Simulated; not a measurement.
# Hf2NS2 MXene bilayer, AA: dipole of the cell against applied field, fitted and tested on a withheld row

System: Hf2NS2 MXene bilayer, AA, 4 S, 4 Hf and 2 N in the cell. Cell as run: a = 3.396, b = 3.396, c = 32.407 Å, angles 90.0, 90.0, 120.0°, 10 atoms. From the study “Hf2NS2 MXene bilayer (AA) in a perpendicular field”.

Method: plane-wave DFT, r2SCAN-D4, built-in PAW; response to a field along the normal, atoms held. The program's warnings: vacuum below Fermi and xc potential rough in thin density. There is no gap over 0.03 eV, with or without the field. The first relaxation ran with spin and lost its moment, and the later runs have none; other magnetic states were not tried. Spin-orbit coupling is left out, which matters for the bands of elements this heavy.

Computed values, one withheld:

```
applied field (V/Å)  dipole of the cell (e·Å)
               -0.3                   -0.2673
               -0.1                   -0.0891
                  0                    0.0000
                0.1                         ?
                0.5                    0.4455
```

Choose a law, fit it, and give the withheld dipole of the cell (applied field = 0.1 V/Å).

**Law.** In a weak field the induced dipole is proportional to the field, so the points should lie on a straight line whose intercept is the permanent dipole. In symbols, p = c0 + c1 F, with dipole of the cell in e·Å.

**Fit.** Least squares on 4 rows: the means are 0.025 for F and 0.022275 for the value; the sums about the means are Sxx = 0.3475 and Sxy = 0.309622. So c1 = Sxy/Sxx = 0.891 and c0 = 0.022275 − c1 × 0.025 = 0.

```
applied field (V/Å)  computed       fit  computed − fit
               -0.3   -0.2673  -0.26730         0.00000
               -0.1   -0.0891  -0.08910         0.00000
                  0    0.0000   0.00000         0.00000
                0.5    0.4455   0.44550         0.00000
```

The slope, 0.891 e Å²/V, is the response of the cell; times 14.40 eV Å it is a polarisability volume α of 12.8 Å³. Over the cell's area of 9.988 Å², 4πα/A = 16.1 Å, which in a slab model is d (1 − 1/ε).

**Prediction.** At applied field = 0.1 V/Å the law predicts 0.08910 e·Å. The computed value is 0.0891 e·Å, within one unit of its last digit of the prediction. The row lies between fitted rows, so this is an interpolation. The miss is of the size of the rounding of the printed values.

Wall times in the study that this comes from, which may hold more runs than are used here (r2SCAN-D4, Hf2S2N, 10 atoms, k-mesh 18×18×1, cutoff 500 eV), all on 4 threads of Arm Neoverse V1, shared host:

| run | runs | wall time |
| --- | --- | --- |
| SCF, bands and DOS | 2 | 2.4 to 2.6 min each |
| SCF and bands | 3 | 2.1 to 2.4 min each |

[Logs are printed without paths, hosts, clocks, repeated set-up lines and the standing remarks that a program may print on its own settings, such as how far it seeks lower states.]

[Hosts, paths, dates, database ids (printed as entryN), source tags and the programs' standing remarks are cut or masked in the printed files.]

[Maps of the electrostatic potential energy from the program leave out the sawtooth potential of an applied field or a dipole correction, so their vacuum need not be flat; planar profiles and work functions include it.]
